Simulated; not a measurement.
# Simulated STM of Ag(533), part 3 of 3

Wanted: filled- and empty-state images of Ag(533).

Plane-wave DFT, PBE, built-in PAW (the session's first sound run).

So far, work function, upper face (eV): step 2 (relaxing the slab) 4.40; step 3 (band densities for the images) 4.39.

## (4) A changed input

Level of this step: plane-wave DFT, PBE, built-in PAW; Tersoff-Hamann images.

A run with a changed input: it repeats the earlier run that gave the images with kpoints.mp_grid.grid from [20, 8, 1] to [5, 2, 1]; its output block differs too.

Contents of input.yaml:

```yaml
crystal:
  lattice:
    - [2.89206674, 0.0, 0.0]
    - [-1.44603337, 9.48227491, 0.0]
    - [0.0, 0.0, 23.2371915266]
  atoms:
    - { symbol: Ag, position: [0.11627907, 0.23255814, 0.3657929139] }
    - { symbol: Ag, position: [0.488372095, 0.97674419, 0.3926343311] }
    - { symbol: Ag, position: [0.860465115, 0.72093023, 0.4194757484] }
    - { symbol: Ag, position: [0.2334048848, 0.4673311496, 0.4429435036] }
    - { symbol: Ag, position: [0.6065608032, 0.2133252738, 0.4737715477] }
    - { symbol: Ag, position: [0.9758139094, 0.9516561584, 0.50178015] }
    - { symbol: Ag, position: [0.3449321441, 0.6896201351, 0.5281459426] }
    - { symbol: Ag, position: [0.717568052, 0.4344967111, 0.5592308695] }
    - { symbol: Ag, position: [0.0903335337, 0.1805138286, 0.5839310051] }
    - { symbol: Ag, position: [0.4640183911, 0.9281760104, 0.611464105] }
    - { symbol: Ag, position: [0.8366663874, 0.6732974343, 0.634381126] }
kpoints:
  mp_grid: { grid: [5, 2, 1] }
hamiltonian:
  xc: pbe
scf:
  occupations: { method: fermi_dirac, width: 0.05 }
  convergence: { dr2_threshold: 1.0e-09 }
  n_extra_bands: 23
efield:
  axis: 3
  dipole_correction: true
  ramp_position: 0.97
  ramp_width: 0.06
output:
  band_densities: [{ e_range: [-0.4, 0] }, { e_range: [0, 0.4] }]
  write_potential: true
  write_density: true
  volumetric_format: npy
```

Command:

```
> dft run input.yaml --threads 4 --pin off --max-ram 6144MiB --backend cpu --events-out ev --progress --plain --runs-dir out
```

Numbers of over 12 decimals in the logs are rounded to 6 here.

Log:

```text
[...]
Crystal: 11 atoms, lattice volume = 637.242 Å³
Basis set: ecut = 420 eV, 12399 PW (Γ)
Bands: 128, of which v1, the nominal top of the filled ones, is band 105 counted from 1 (104 counted from 0)
Symmetry: 1 space group operations
[...]
k-points: 6 of 10 (time reversal used)
[...]
SCF iter   1: F=—  HF=-83493.261641 eV  |F-HF|=—  |Δ(HF+E_count)|=         —  Δρ=1.36e-3  dr2=6.05e-2  ethr=1.77e-3  p=-0.003 e·Å  D=-7.59e-4 V/Å  ΔV_dip=0.02 eV  dr2_dipole=2.08e-5  V_vac-E_F(+/−)=4.36/4.34 eV  ⟨swp⟩=7.0  Hψ=3179  notcnv=0  defer=37
[...]
SCF iter  12: F=-83493.267818 eV  HF=-83493.267818 eV  |F-HF|=4.95e-10  |Δ(HF+E_count)|=  8.00e-10  Δρ=1.67e-7  dr2=3.44e-10  ethr=1.00e-12  p=-0.002 e·Å  D=-4.71e-4 V/Å  ΔV_dip=0.01 eV  dr2_dipole=7.05e-11  V_vac-E_F(+/−)=4.49/4.48 eV  ⟨swp⟩=15.0  Hψ=2964  notcnv=0
SCF 1 converged in 12 iterations: F = -83493.267818 eV  dr2 = 3.44e-10
[...]
WARN: The output density's exchange-correlation potential varies sharply where the density is thin. Do not read a vacuum level from v_tot or v_xc, or from such a field of the output density. On a cell that repeats whose density bears no net charge and no dipole along the vacuum's axis use v_es (v_loc + v_h of the components); under efield.dipole_correction with no amplitude use v_es + v_field, which holds any externa [...]
SCF converged after 12 iterations
Free energy (F): -83493.267818 eV
[...]
Internal energy: -83493.222258 eV  (E = F + TS)
E sigma→0 (E₀):  -83493.245038 eV
Entropy (-TS):   -0.045560 eV (-4.142 meV/atom)
Fermi energy:    1.942347 eV
Dipole field:    D = -0.000465 V/Å  (p = -0.001637 e·Å, saw-weighted, corrected)
Work function:   Φ+ = 4.4882 eV   Φ− = 4.4774 eV
[...]
--- Band table (eV; the first three rows and the last of 6) ---
  k-point 0: bands = [... 101 lower, -0.7621, -0.7364, -0.3712, 0.1876, 0.9989, 1.8986, 2.6226, 2.8178, ... 19 higher]
  k-point 1: bands = [... 101 lower, -0.7143, -0.6750, 0.4904, 0.5039, 0.9790, 1.1321, 2.3569, 2.5332, ... 19 higher]
  k-point 2: bands = [... 101 lower, -0.6021, -0.0289, 0.3606, 1.2356, 1.8875, 2.6859, 3.6160, 4.1242, ... 19 higher]
  k-point 5: bands = [... 101 lower, 1.3896, 1.9120, 2.9576, 3.6937, 4.0284, 4.2586, 4.4292, 5.1587, ... 19 higher]
--- Band densities, each state counted as filled ---
  window                                       electrons  max residual (eV)  cut levels
  e_range: [-0.4, 0]                            1.400000             3.1e-6           0
  e_range: [0, 0.4]                             0.800000             1.2e-5           0
```

It took 24 s on 4 threads of Arm Neoverse V1, shared host; peak memory 1.9 GiB.

```tsv
quantity	this run	earlier run	difference
work function, upper face (eV)	4.488	4.393	0.095
dipole along the normal (e·Å)	-0.001637	-0.002013	3.8e-4
decay constant at -0.4 V (Å⁻¹)	1.122	1.128	-0.0055
corrugation at -0.4 V, setpoint from 3.5 Å (Å)	1.285	1.288	-0.0030
decay constant at +0.4 V (Å⁻¹)	1.188	1.108	0.080
corrugation at +0.4 V, setpoint from 3.5 Å (Å)	1.374	1.356	0.018
```

What moves beyond 0.01 in its unit (for the dipole 0.5 % and 5e-5 e·Å, for corrugations under 0.1 Å a tenth of their size): work function, upper face (+0.0953 eV), decay constant at +0.4 V (+0.0797 Å⁻¹), dipole along the normal (+0.000375 e·Å) and corrugation at +0.4 V, setpoint from 3.5 Å (+0.0184 Å).

The change shows in the results, which are not taken further.

## (5) The same run with other settings

Another changed input: it repeats the earlier run that gave the images with scf.occupations.width from 0.05 removed and scf.occupations.method from fermi_dirac to tetrahedron_uncorrected; its output block differs too.

input.yaml, as its differences from that of step 4:

```diff
@@ -18,3 +18,3 @@
 kpoints:
-  mp_grid: { grid: [5, 2, 1] }
+  mp_grid: { grid: [20, 8, 1] }
 hamiltonian:
@@ -22,3 +22,3 @@
 scf:
-  occupations: { method: fermi_dirac, width: 0.05 }
+  occupations: { method: tetrahedron_uncorrected }
   convergence: { dr2_threshold: 1.0e-09 }
```

Log:

```text
[...]
Crystal: 11 atoms, lattice volume = 637.242 Å³
Basis set: ecut = 420 eV, 12399 PW (Γ)
Bands: 128, of which v1, the nominal top of the filled ones, is band 105 counted from 1 (104 counted from 0)
Symmetry: 1 space group operations
[...]
k-points: 82 of 160 (time reversal used)
[...]
SCF iter   1: F=—  HF=-83493.090261 eV  |F-HF|=—  |Δ(HF+E_count)|=         —  Δρ=9.55e-4  dr2=1.46e-2  ethr=1.77e-3  p=-0.003 e·Å  D=-7.59e-4 V/Å  ΔV_dip=0.02 eV  dr2_dipole=1.36e-5  V_vac-E_F(+/−)=4.29/4.27 eV  ⟨swp⟩=7.4  Hψ=43740  notcnv=0  defer=559
[...]
SCF iter  17: F=-83493.103404 eV  HF=-83493.103404 eV  |F-HF|=2.33e-10  |Δ(HF+E_count)|=  3.20e-10  Δρ=1.46e-7  dr2=3.24e-10  ethr=1.00e-12  p=-0.002 e·Å  D=-5.73e-4 V/Å  ΔV_dip=0.01 eV  dr2_dipole=1.79e-15  V_vac-E_F(+/−)=4.40/4.39 eV  ⟨swp⟩=10.0  Hψ=34033  notcnv=0
SCF 1 converged in 17 iterations: F = -83493.103404 eV  dr2 = 3.24e-10
[...]
SCF converged after 17 iterations
Stability not checked: this state was not tested for a lower state beside it, because the mixer in use, unlike msr1, does not test its closes by its own steps (another_mixer; see scf.mixing.algorithm and scf.lower_state_search)
Free energy (F): -83493.103404 eV
[...]
Internal energy: -83493.103404 eV  (E = F + TS)
E sigma→0 (E₀):  -83493.103404 eV
Fermi energy:    2.023711 eV
Dipole field:    D = -0.000573 V/Å  (p = -0.002017 e·Å, saw-weighted, corrected)
Work function:   Φ+ = 4.3984 eV   Φ− = 4.3851 eV
[...]
--- Band table (eV; the first three rows and the last of 82) ---
  k-point 0: bands = [... 101 lower, -0.7599, -0.7359, -0.3594, 0.2091, 1.0014, 1.9125, 2.6404, 2.8436, ... 19 higher]
  k-point 1: bands = [... 101 lower, -0.7513, -0.7232, -0.4671, 0.3408, 1.0857, 1.7948, 2.5953, 2.6451, ... 19 higher]
  k-point 2: bands = [... 101 lower, -0.6972, -0.6953, -0.5223, 0.5641, 1.2859, 1.5833, 2.0768, 2.6227, ... 19 higher]
  k-point 81: bands = [... 101 lower, 2.2189, 2.7529, 3.1447, 3.2757, 3.4340, 4.1856, 4.3005, 4.8830, ... 19 higher]
--- Band densities, each state counted as filled ---
  window                                       electrons  max residual (eV)  cut levels
  e_range: [-0.4, 0]                            1.287500             7.2e-6           0
  e_range: [0, 0.4]                             1.337500             9.2e-6           0
```

Wall time 5.2 min (4 threads); peak memory 4.5 GiB.

Numbers from this step:

```yaml
work_function_upper_face: 4.398 eV
dipole_along_the_normal: -0.002017 e·Å
```

Tip height over the top atom over a1 and a2. Constant current at the density 2.390e-05 e/Å^3, sample bias -0.4 V.

Ten even steps from '0' (2.62 Å) to '9' (3.91 Å):
```
55555555555555555555
66666666666666666666
77777777777777777777
88888888888888888888
99999999999999999999
99999999999999999999
99999999999999999999
99999999999999999999
99999999999999999999
88888888888888888888
77777777777777777777
66666666666666666666
44444444444444444444
22222222222222222222
11111111111111111111
00000000000000000000
00000000000000000000
00000000000000000000
00000000000000000000
11111111111111111111
11111111111111111111
22222222222222222222
33333333333333333333
44444444444444444444
```
Columns: a1 from 0 to 0.95; rows upwards: a2 from 0 to 0.958.

Tip height over the top atom over a1 and a2. Constant current at the density 2.334e-05 e/Å^3, sample bias +0.4 V.

Ten even steps from '0' (2.57 Å) to '9' (3.92 Å):
```
55555666666666666555
77777777777777777777
88887777777777888888
88888888888888888888
99999999999999999999
99999999999999999999
99999999999999999999
99999999999999999999
99999999999999999999
88888888888888888888
77777777777777777777
66666666666666666666
44444444444444444444
22222222222222222222
11111111111111111111
00000000000000000000
00000000000000000000
00000000000000000000
00000000000000000000
11111111111111111111
11111111111111111111
22222222222222222222
33333333333333333333
44444444444444444444
```
Columns: a1 from 0 to 0.95; rows upwards: a2 from 0 to 0.958.

```tsv
quantity	this run	earlier run	difference
work function, upper face (eV)	4.398	4.393	0.0055
dipole along the normal (e·Å)	-0.002017	-0.002013	-3.7e-6
decay constant at -0.4 V (Å⁻¹)	1.128	1.128	-3.7e-4
corrugation at -0.4 V, setpoint from 3.5 Å (Å)	1.288	1.288	-6.8e-5
decay constant at +0.4 V (Å⁻¹)	1.108	1.108	-1.2e-4
corrugation at +0.4 V, setpoint from 3.5 Å (Å)	1.351	1.356	-0.0052
```

Nothing in the table moves by 0.01 in its unit (for the dipole 0.5 % and 5e-5 e·Å). The run took 17 SCF cycles against 9.

## (6) What came out

```
work function                                                          : 4.39 eV
filled states, sample bias -0.05 V, setpoint the mean density at 3.5 Å : corrugation 1.3 Å, highest over Ag
filled states, sample bias -0.4 V, setpoint the mean density at 3.5 Å  : corrugation 1.3 Å, highest over Ag
filled states, sample bias -1.2 V, setpoint the mean density at 3.5 Å  : corrugation 1.1 Å, highest over Ag
empty states, sample bias +0.05 V, setpoint the mean density at 3.5 Å  : corrugation 2.4 Å, highest over Ag
empty states, sample bias +0.4 V, setpoint the mean density at 3.5 Å   : corrugation 1.4 Å, highest over Ag
empty states, sample bias +1.2 V, setpoint the mean density at 3.5 Å   : corrugation 1.3 Å, highest over Ag
```

In words: The bright spots lie over Ag in the filled states and over Ag in the empty states, with corrugations from 1.1 to 2.4 Å. Between 3 and 5 Å the density falls as exp(−2κz) with κ from 1.03 to 1.19 Å⁻¹, so the current drops by a factor of 7.9 to 11 per ångström. On this stepped face the corrugation is mostly the profile of the step. Windows of 0.1 eV or less hold few states of the mesh, so their images are sensitive to sampling. The Tersoff-Hamann model takes an s-wave tip and leaves out forces between tip and sample. The in-plane cell was held at the value typed in, not relaxed. Spin-orbit coupling is left out, which matters for the bands of elements this heavy.

[Logs are printed without paths, hosts, clocks, repeated set-up lines and the standing remarks that a program may print on its own settings, such as how far it seeks lower states.]

[Hosts, paths, dates, database ids (printed as entryN), source tags and the programs' standing remarks are cut or masked in the printed files.]
